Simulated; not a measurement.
# Phonon-limited resistivity of Bi2Pd (I4/mmm), part 2 of 3

The plan: relax Bi2Pd (I4/mmm), check its phonons, and, if the lattice is stable, compute its Eliashberg function and ρ(T).

DFT PBEsol, scalar-relativistic, plane waves, PAW.

So far. Step 2 (Relaxing cell and atoms): The largest force is now 0.0010 eV/Å and the largest stress component 0.0060 GPa. Step 3 (Relaxing tightly for phonons): The largest force is now 8.8e-4 eV/Å and the largest stress component 0.0068 GPa, small enough for phonons. The relaxed cell has a = 3.362, c = 12.789 Å (conventional setting).

## Step 4: Lattice stability: q 2×2×2, k 6×6×6

Before any scattering is computed, the phonons show whether the structure is a minimum.

Input file input.yaml:

```yaml
crystal:
  lattice:
    - [-1.6808719102, 1.6808719102, 6.3945644638]
    - [1.6808719102, -1.6808719102, 6.3945644638]
    - [1.6808719102, 1.6808719102, -6.3945644638]
  atoms:
    - { symbol: Bi, position: [0.3630418855, 0.3630418855, 0.0] }
    - { symbol: Bi, position: [0.6369581145, 0.6369581145, 0.0] }
    - { symbol: Pd, position: [0.0, 0.0, 0.0] }
kpoints:
  mp_grid: { grid: [6, 6, 6] }
hamiltonian:
  xc: pbesol
scf:
  occupations: { method: methfessel_paxton, width: 0.2 }
output:
  eigenvalues: true
phonons:
  method: dfpt
  qmesh: [2, 2, 2]
  temperatures: { t_max: 1000, t_step: 50 }
  qpath:
    path:
      - [[0.0, 0.0, 0.0], [0.0, 0.0, 0.5], [0.25, 0.25, 0.25], [0.0, 0.5, 0.0], [0.0, 0.0, 0.0], [0.5, 0.5, -0.5], [0.26727378, 0.73272622, -0.26727378]]
      - [[-0.26727378, 0.26727378, 0.26727378], [0.0, 0.0, 0.0]]
      - [[0.0, 0.0, 0.5], [-0.03454755, 0.03454755, 0.5]]
      - [[0.5, 0.5, -0.03454755], [0.5, 0.5, -0.5]]
    npoints: 10
```

Command:

```
> dft run input.yaml --threads 8 --pin off --max-ram 16384MiB --backend cpu --events-out ev --progress --plain --runs-dir out
```

Numbers of over 12 decimals in the logs are rounded to 6 here.

Output:

```text
Warning: phonons: the dynamical matrix that this run interpolates holds no multipole term above the dipole-dipole one, and a site of this crystal is no centre of inversion, so its interpolated transverse optical and acoustic branches and sound speeds can stay off near Gamma, and the density of states and the thermodynamics with them. What a run solves at a wave vector of phonons.qpoints, Gamma apart, where the deck admits one, is free of this, and under fd what a larger phonons.supercell samples
[...]
Crystal: 3 atoms, lattice volume = 72.267 Å³
Basis set: ecut = 420 eV, 1417 PW (Γ), exchange–correlation on 96×96×96 points (8 copies of the dense FFT grid, shifted against one another)
Bands: 29, of which v1, the nominal top of the filled ones, is band 24 counted from 1 (23 counted from 0)
Symmetry: 16 space group operations
k-points: 30 of 216
[...]
SCF iter   1: F=—  HF=-31391.372605 eV  |F-HF|=—  |Δ(HF+E_count)|=         —  Δρ=7.52e-3  dr2=6.76e-2  ethr=1.77e-3  ⟨swp⟩=5.9  Hψ=3457  notcnv=0
[...]
SCF iter  10: F=-31391.363735 eV  HF=-31391.363735 eV  |F-HF|=3.64e-12  |Δ(HF+E_count)|=    0.00e0  S|Δr|=    0.00e0  Δρ=3.43e-8  dr2=6.73e-13  ethr=1.00e-12  ⟨swp⟩=8.0  Hψ=4503  notcnv=0
SCF 1 converged in 10 iterations: F = -31391.363735 eV  dr2 = 6.73e-13
[...]
SCF iter   1: F=—  HF=-31391.363749 eV  |F-HF|=—  |Δ(HF+E_count)|=         —  Δρ=5.37e-7  dr2=2.60e-10  ethr=5.37e-8  ⟨swp⟩=4.1  Hψ=6124  notcnv=0
eigensolver tolerance schedule: the retry pair's looser diagonalisation over-reported the residual by 99244.18 of it (diagonalisation noise at an unbounded share of the residual, at the tolerance the schedule requests for it); recorded, not acted on — ethr = c·dr2/N_el stays at c = 1.0e-1
[...]
SCF iter   2: F=—  HF=-31391.363735 eV  |F-HF|=—  |Δ(HF+E_count)|=   1.39e-5  S|Δr|=    0.00e0  Δρ=2.83e-7  dr2=7.21e-11  ethr=1.00e-12  ⟨swp⟩=4.0  Hψ=2565  notcnv=0
[...]
SCF iter   4: F=-31391.363735 eV  HF=-31391.363735 eV  |F-HF|=0.00e0  |Δ(HF+E_count)|=  7.28e-12  S|Δr|=    0.00e0  Δρ=1.08e-7  dr2=9.00e-12  ethr=1.00e-12  ⟨swp⟩=3.8  Hψ=2353  notcnv=0
SCF 2 converged in 4 iterations: F = -31391.363735 eV  dr2 = 9.00e-12
phonons: the bands overlap, so this run is a metal and interpolates without the dipole-dipole term. If the crystal is really an insulator or semiconductor, its LO-TO splitting is missing
NSCF: frozen V_eff on 30 k-points
WARN: eigensolver did not converge (k=2): 1 band(s) unlocked after 20 sweeps at ethr=1.54e-12 eV (storage-precision floor; scheduled 1.00e-12 eV) (lowest unlocked band 28, counted from 0; max residual 3.19e-6 eV among the unlocked bands, 3.19e-6 eV over every band; other slots of this pass that fall short are told together in one closing line; warning suppressed until the next SCF loop or pass starts)
WARN: eigensolver did not converge in 2 slots of this pass, the one above among them; of largest residual over every band (k=10): 1 band(s) unlocked (lowest unlocked band 28, counted from 0; max residual 5.10e-6 eV among the unlocked bands, 5.10e-6 eV over every band); of lowest unlocked band (k=2): band 28
[...]
DFPT response loops at q = (0, 0, 0) (fractional): preconditioner auto → Kerker (q_TF=auto, 2.548 Å⁻¹) (partly filled bands, converged f_vac=0.000); β = 1.00, the filter's whole step (`scf.mixing.beta` (0.50) is not read by the response loops under this deck's `scf.mixing.preconditioner`; to damp them name `kerker` or `kerker_dos`, under which they read `scf.mixing.beta`, and type it under 1.00, their step now; both keys bind the ground state too); Broyden in place of MSR1
[...]
SCF converged after 10 iterations
Stability not checked: this state was not tested for a lower state beside it, because cold or Methfessel-Paxton smearing, or corrected tetrahedra, fill the levels in a way that the test cannot read (fill_not_monotonic; see scf.lower_state_search)
Free energy (F): -31391.363735 eV
[...]
Internal energy: -31391.362994 eV  (E = F + TS)
E sigma→0 (E₀):  -31391.363550 eV
Entropy (-TS):   -0.000741 eV (-0.247 meV/atom)
Fermi energy:    14.635650 eV
[...]
--- Band table (eV; the first three rows and the last of 30) ---
  k-point 0: bands = [... 20 lower, 11.7360, 11.9116, 16.4245, 16.9595, 16.9595, 17.6728, 17.6728, 19.2461, ... 1 higher]
  k-point 1: bands = [... 20 lower, 11.5545, 11.7377, 14.0235, 14.6039, 15.3192, 15.5703, 18.0047, 22.0174, ... 1 higher]
  k-point 2: bands = [... 20 lower, 11.5983, 11.7012, 13.2652, 13.3230, 13.8494, 13.9776, 17.1499, 17.8613, ... 1 higher]
  k-point 29: bands = [... 20 lower, 11.8068, 11.9117, 12.9359, 15.9757, 15.9757, 19.3109, 19.3109, 20.4904, ... 1 higher]
--- Phonons (Γ-DFPT): 4 representative perturbations + reference (Σ response iterations 12) ---
  ASR residual: 4.650e-5 → 0.000e0 eV/Å²; symmetrization residual: 3.001e-5 eV/Å²
  ASR residual per site (eV/Å²): 2.76e-5 2.76e-5 4.65e-5
  Γ frequencies (cm⁻¹): 0.00 0.00 0.00 42.55 42.55 85.55 85.55 92.84 103.99
--- Phonons (arbitrary-q DFPT): 4 irreducible q on the 2×2×2 mesh ---
  q = [0.0000, 0.0000, 0.0000] (star 1, of the zone-centre solve; hermiticity 1.44e-5, symmetrization 3.21e-13): -0.00 -0.00 0.00 42.55 42.55 85.55 85.55 92.84 103.99
  q = [0.0000, 0.0000, -0.5000] (star 2, 4 solved perturbations in 228 linear systems a pass and spin channel, the states on 68 of 216 k-point pairs; hermiticity 1.16e-5, symmetrization 6.80e-13): 33.95 43.02 55.17 55.57 70.97 92.50 98.52 100.55 105.14
  q = [0.0000, -0.5000, 0.0000] (star 4, 6 solved perturbations on 68 of 216 k-point pairs; hermiticity 8.29e-6, symmetrization 2.93e-13): 32.56 43.24 47.82 57.95 77.14 82.53 99.91 102.04 111.14
[...]
sum rule: each row above includes the acoustic sum rule's correction from the zone centre's row sums; it moved no ω² by more than (0.34 cm⁻¹)²
  mesh force constants: q→R imaginary residual 1.41e-17; ASR residual 4.650e-5 → 0.000e0 eV/Å²; symmetrization residual 1.332e-15 eV/Å²
  interpolated dispersion: 94 rows × 9 modes
  density of states and harmonic sums: on the 20×20×26 q-mesh, interpolated from the force constants of a 2×2×2 supercell (no non-analytic term)
  largest difference from the sums on the solved wave vectors: F 7.93e-2 eV, S 1.12e-4 and C_V 3.23e-5 eV/K
  zero-point energy: 0.038927 eV/cell   skipped modes (ω ≤ 0): 3   left out of the sums: 3.21e-5 of the cell's modes: C_V's classical limit lies that fraction below 3 k_B per atom; for a crystal, a wire or a layer, F and S can be off by more, and a phonons.interpolated_qmesh denser along its periods is the remedy for the sampling
```

Wall time 49 s (8 threads of Arm Neoverse V2, shared host); peak memory 1.1 GiB.

Numbers from this step:

| Item | Value |
| --- | --- |
| zero point energy | 0.03893 eV/cell |
| share of imaginary modes in the plain interpolation between solved wavevectors | 0 |
| highest frequency, solved or plainly interpolated | 111.1 cm⁻¹ |
| Debye temperature (second moment) | 138 K |

Solved on the 2×2×2 mesh alone; all other wavevectors are interpolated. The phonon branches at the labelled points (cm⁻¹):

```csv
point,branch 1,branch 2,branch 3,branch 4,branch 5,branch 6,branch 7,branch 8,branch 9
Γ,0,0,0,43,43,86,86,93,104
halfway,46,48,48,58,75,76,94,95,105
X,34,43,55,56,71,92,98,100,105
halfway,34,40,55,56,75,90,99,100,105
P,36,36,55,56,83,83,100,100,105
halfway,21,56,60,65,70,81,95,101,108
N,33,43,48,58,77,82,100,102,111
halfway,32,39,45,51,67,77,83,101,105
Γ,0,0,0,43,43,86,86,93,104
halfway,14,14,22,42,42,82,82,87,106
M,20,20,33,41,41,79,79,80,108
halfway,30,40,44,44,67,74,81,95,108
S,32,42,48,56,78,82,99,102,111
jump to S0,32,42,48,56,78,82,99,102,111
halfway,34,42,46,51,68,79,84,102,105
Γ,0,0,0,43,43,86,86,93,104
jump to X,34,43,55,56,71,92,98,100,105
halfway,34,43,56,56,71,92,98,100,105
R,34,43,56,56,71,92,98,100,105
jump to G,34,43,56,56,71,92,98,100,105
halfway,47,47,47,61,65,70,90,94,108
M,20,20,33,41,41,79,79,80,108
```

The phonon branches as a text plot (rows in cm⁻¹; labels by their first letter):

```
    109 |               ********       ***********       ********
    104 |***************    ***********       ***********
    100 |  ***  **************  **          ****   **  **
     95 |**   ****     ***        ***     **    *    **  *****
     90 |   ** * ****         *      *       *   *     **   * **
     86 |***    *               *******  *  *     *****  *   ** *
     81 | *    *     ***********  *   *************       *    **
     76 |  *  * *   *  *  ***** **      *   *****  **      *
     72 |        ***    **     *         ***     *     ** * *   *
     67 |   **  **      *       *          *      *      ****  *
     62 |      *  *   ** *       *        *        *    *  ****
     58 |   * *    ***********                ***   *  ****  **
     53 |  *** *******  *     * *                **        *  **
     49 |  ** *        *   ***** **      *  ****** *     *****
     44 |**  ****  *  *    ***********  ***** ***********  * ****
     39 |    * * ** *         * *     ***  ***  **  *     *  **
     35 |  **   ******      ** *       **** ** *  **   ***    **
     30 |   *         *    *    **       * *  *    *           **
     25 |  *           *  *      **   * * *         *           *
     21 |  *            **             ***          *
     16 | *                       **  *              *
     12 | *                          *
      7 |                          * *               *
      2 |*                          *                 *
         Γ         X P      N       Γ   M    S|S     ΓR|G       M
```

Lowest modes at the softest wavevector of the mesh. The modes at q = (0.500, 0.500, 0.500) (shares of kinetic energy by element, %):

| mode | frequency (cm⁻¹) | Bi % | Pd % |
| --- | --- | --- | --- |
| 1 | 19.9 | 86 | 14 |
| 2 | 19.9 | 86 | 14 |
| 3 | 33.2 | 83 | 17 |
| 4 | 41.3 | 100 | 0 |
| 5 | 41.3 | 100 | 0 |
| 6 | 78.9 | 14 | 86 |

Displacements in mode 1 (19.9 cm⁻¹), the largest set to 1, in the home cell:
```
Bi1 -1.00  0.33  0.00
Bi2 -1.00  0.33  0.00
Pd3  0.81 -0.27  0.00
```

Displacements in mode 6 (78.9 cm⁻¹), the largest set to 1, in the home cell:
```
Bi1  0.21 -0.02  0.00
Bi2  0.21 -0.02  0.00
Pd3  1.00 -0.10  0.00
```

Among the solved wavevectors the lowest mode, translations apart, is 19.9 cm⁻¹, so these are real on this k mesh.

## Step 5: Electron–phonon run: q 2×2×2, k 6×6×6, scattering 12×12×12

The cheapest meshes give a first estimate and the cost of a run.

input.yaml: that of step 4 with these lines changed.

```diff
@@ -28 +28,6 @@
     npoints: 10
+  electrical_resistivity:
+    mesh: [12, 12, 12]
+    temperatures: [20.0, 50.0, 80.0, 100.0, 150.0, 200.0, 273.0, 300.0, 400.0, 500.0, 600.0, 800.0]
+  superconductivity: { mesh: [12, 12, 12], eliashberg_equations: false }
+  electron_occupations: "off"
```

Output:

```text
[...]
Crystal: 3 atoms, lattice volume = 72.267 Å³
Basis set: ecut = 420 eV, 1417 PW (Γ), exchange–correlation on 96×96×96 points (8 copies of the dense FFT grid, shifted against one another)
Bands: 29, of which v1, the nominal top of the filled ones, is band 24 counted from 1 (23 counted from 0)
Symmetry: 16 space group operations
k-points: 30 of 216
[...]
SCF iter   1: F=—  HF=-31391.372605 eV  |F-HF|=—  |Δ(HF+E_count)|=         —  Δρ=7.52e-3  dr2=6.76e-2  ethr=1.77e-3  ⟨swp⟩=5.9  Hψ=3457  notcnv=0
[...]
SCF iter  10: F=-31391.363735 eV  HF=-31391.363735 eV  |F-HF|=3.64e-12  |Δ(HF+E_count)|=    0.00e0  S|Δr|=    0.00e0  Δρ=3.43e-8  dr2=6.73e-13  ethr=1.00e-12  ⟨swp⟩=8.0  Hψ=4503  notcnv=0
SCF 1 converged in 10 iterations: F = -31391.363735 eV  dr2 = 6.73e-13
[...]
SCF iter   4: F=-31391.363735 eV  HF=-31391.363735 eV  |F-HF|=0.00e0  |Δ(HF+E_count)|=  7.28e-12  S|Δr|=    0.00e0  Δρ=1.08e-7  dr2=9.00e-12  ethr=1.00e-12  ⟨swp⟩=3.8  Hψ=2353  notcnv=0
SCF 2 converged in 4 iterations: F = -31391.363735 eV  dr2 = 9.00e-12
[...]
SCF iter   1: F=—  HF=-31391.372605 eV  |F-HF|=—  |Δ(HF+E_count)|=         —  Δρ=7.52e-3  dr2=6.76e-2  ethr=1.77e-3  ⟨swp⟩=5.9  Hψ=3457  notcnv=0
[...]
SCF iter  10: F=-31391.363735 eV  HF=-31391.363735 eV  |F-HF|=7.28e-12  |Δ(HF+E_count)|=    0.00e0  S|Δr|=    0.00e0  Δρ=3.48e-8  dr2=6.93e-13  ethr=1.00e-12  ⟨swp⟩=2.8  Hψ=1991  notcnv=0
SCF 3 converged in 10 iterations: F = -31391.363735 eV  dr2 = 6.93e-13
[...]
SCF converged after 10 iterations
[...]
Free energy (F): -31391.363735 eV
[...]
Internal energy: -31391.362994 eV  (E = F + TS)
E sigma→0 (E₀):  -31391.363550 eV
Entropy (-TS):   -0.000741 eV (-0.247 meV/atom)
Fermi energy:    14.635650 eV
[...]
--- Band table (eV; the first three rows and the last of 30) ---
  k-point 0: bands = [... 20 lower, 11.7360, 11.9116, 16.4245, 16.9595, 16.9595, 17.6728, 17.6728, 19.2461, ... 1 higher]
  k-point 1: bands = [... 20 lower, 11.5545, 11.7377, 14.0235, 14.6039, 15.3192, 15.5703, 18.0047, 22.0174, ... 1 higher]
  k-point 2: bands = [... 20 lower, 11.5983, 11.7012, 13.2652, 13.3230, 13.8494, 13.9776, 17.1499, 17.8613, ... 1 higher]
  k-point 29: bands = [... 20 lower, 11.8068, 11.9117, 12.9359, 15.9757, 15.9757, 19.3109, 19.3109, 20.4904, ... 1 higher]
[...]
ASR residual: 4.307e-5 → 0.000e0 eV/Å²; symmetrization residual: 1.020e-6 eV/Å²
  ASR residual per site (eV/Å²): 1.35e-5 1.35e-5 4.31e-5
  Γ frequencies (cm⁻¹): 0.00 0.00 0.00 42.55 42.55 85.56 85.56 92.84 103.99
--- Phonons (arbitrary-q DFPT): 4 irreducible q on the 2×2×2 mesh ---
[...]
interpolated dispersion: 94 rows × 9 modes
[...]
--- Electrical resistivity: potentials and phonons of a 2×2×2 supercell ---
  scattering by harmonic phonons alone, with no dipole-dipole term; scattering by other electrons, impurities, surfaces and spin disorder is left out, and so is spin–orbit coupling
  the resistivity is that of a variational response, whose dependence on the energy is improved iteratively
  at the Fermi level of each mesh (of a tensor a third of its trace):
           mesh   spin    states/(eV spin)  plasma energy (eV)         λ      λ_tr    ħω_log (meV)
       12×12×12                     0.6246              6.5183    0.8708    0.9240           5.876
          6×6×6                     0.5890              6.0099    0.8571    0.8968           6.040
          3×3×3                     0.5518              4.0558    0.6380    0.6648           6.444
  resistivity on the deck's mesh, µΩ·cm:
     T (K)       trace/3  mesh converged            xx            yy            zz    lowest order   relaxation time
     20.00     6.2742e-1              no     5.7267e-1     5.7267e-1     7.3693e-1       7.8805e-1         6.1226e-1
     50.00      3.4153e0              no      3.0903e0      3.0903e0      4.0653e0        3.6734e0          3.2976e0
     80.00      6.2490e0              no      5.6532e0      5.6532e0      7.4405e0        6.5842e0          6.0246e0
    100.00      8.0676e0              no      7.2988e0      7.2988e0      9.6052e0        8.4700e0          7.7747e0
    150.00      1.2494e1              no      1.1307e1      1.1307e1      1.4867e1        1.3084e1          1.2033e1
    200.00      1.6845e1              no      1.5256e1      1.5256e1      2.0025e1        1.7634e1          1.6219e1
    273.00      2.3154e1              no      2.0995e1      2.0995e1      2.7472e1        2.4243e1          2.2283e1
    300.00      2.5482e1              no      2.3117e1      2.3117e1      3.0213e1        2.6685e1          2.4521e1
    400.00      3.4101e1              no      3.0987e1      3.0987e1      4.0330e1        3.5742e1          3.2798e1
    500.00      4.2721e1              no      3.8870e1      3.8870e1      5.0424e1        4.4832e1          4.1070e1
    600.00      5.1339e1              no      4.6754e1      4.6754e1      6.0508e1        5.3958e1          4.9332e1
    800.00      6.8540e1              no      6.2482e1      6.2482e1      8.0657e1        7.2320e1          6.5806e1
  mean free path at 20 K (of a tensor a third of its trace): 238 nm by what each carries, 191 by the Fermi surface alone
  Hall coefficient in a weak field at 20 K (a third of the trace): -8.366e-11 m³/C (how far it moves between the two finest meshes is not known); by each state's relaxation time: -1.156e-10 m³/C; by a constant relaxation time: -1.312e-10 m³/C
[...]
the resistivity times a path that all electrons share, by the Fermi surface of the deck's mesh alone (a third of the trace): 1.198e-15 Ω·m²
  not converged in the mesh (λ; λ_tr; the resistivity at 20 K by 5.68 %; the resistivity at 50 K by 13.22 %; the resistivity at 80 K by 14.42 %; the resistivity at 100 K by 14.68 %; the resistivity at 150 K by 14.86 %; the resistivity at 200 K by 14.79 %; the resistivity at 273 K by 14.49 %; the resistivity at 300 K by 14.35 %; the resistivity at 400 K by 13.79 %; the resistivity at 500 K by 13.26 %; the resistivity  [...]
  vibrations of 8 cells: unjudged by the run; compare a larger repeat
  the changes of the potential over all sites missed a rigid shift's by 0.00 % (the site terms' by 0.13 %)
  between the force constants' wavevectors the phonons are obtained by Fourier interpolation alone: phonons.electron_occupations is off
--- Superconductivity: potentials and phonons of a 2×2×2 supercell ---
  pairing by harmonic phonons, in the closed forms alone; spin fluctuations are left out, and so is spin–orbit coupling
           mesh         λ    ħω_log (meV)  μ* declared at (meV)
       12×12×12    0.8708           5.876                7.317
          6×6×6    0.8571           6.040                7.463
          3×3×3    0.6380           6.444                7.513
  λ by the species' shares of the modes' patterns: Bi 0.5822, Pd 0.2886
  transition temperature on the deck's mesh (K), isotropic and anisotropic, restricted to the Fermi surface (FSR) and over the full bandwidth (FBW), and the last with the density of states resolved in a narrower window:
        μ*   McMillan   Allen–Dynes      iso. FSR      iso. FBW    aniso. FSR    aniso. FBW  narrow window
      0.08      4.210         4.466             -             -             -             -              -
      0.10      3.765         3.972             -             -             -             -              -
      0.12      3.333         3.500             -             -             -             -              -
      0.13      3.123         3.273             -             -             -             -              -
      0.14      2.917         3.051             -             -             -             -              -
      0.16      2.520         2.626             -             -             -             -              -
      0.20      1.792         1.857             -             -             -             -              -
  not judged without the Eliashberg equations: between neighbouring meshes, the two finest first, λ moves by 1.57 % and 25.56 %
  vibrations of 8 cells: unjudged by the run; compare a larger repeat
[...]
```

Wall time 91 s (8 threads); peak memory 1.1 GiB.

This step gave:

```
resistivity at 300 K                 : 25.48 μΩ cm, mean of the axes
coupling constant λ                  : 0.8708
density of states at the Fermi level : 0.6246 states/eV a spin and cell
log mean phonon energy ħω_log        : 5.876 meV
transport coupling constant λ_tr     : 0.9536, 0.9536, 0.865 (xx, yy, zz)
Drude plasma energy                  : 6.878, 6.878, 5.731 eV (xx, yy, zz)
resistivity times mean free path     : 11.15, 11.15, 13.65 × 10⁻¹⁶ Ω m² (xx, yy, zz)
second-moment phonon energy ħω₂      : 7.317 meV
```

(Continued in part 3 of 3.)

[Logs are printed without paths, hosts, clocks, repeated set-up lines and the standing remarks that a program may print on its own settings, such as how far it seeks lower states.]

[Hosts, paths, dates, database ids (printed as entryN), source tags and the programs' standing remarks are cut or masked in the printed files.]
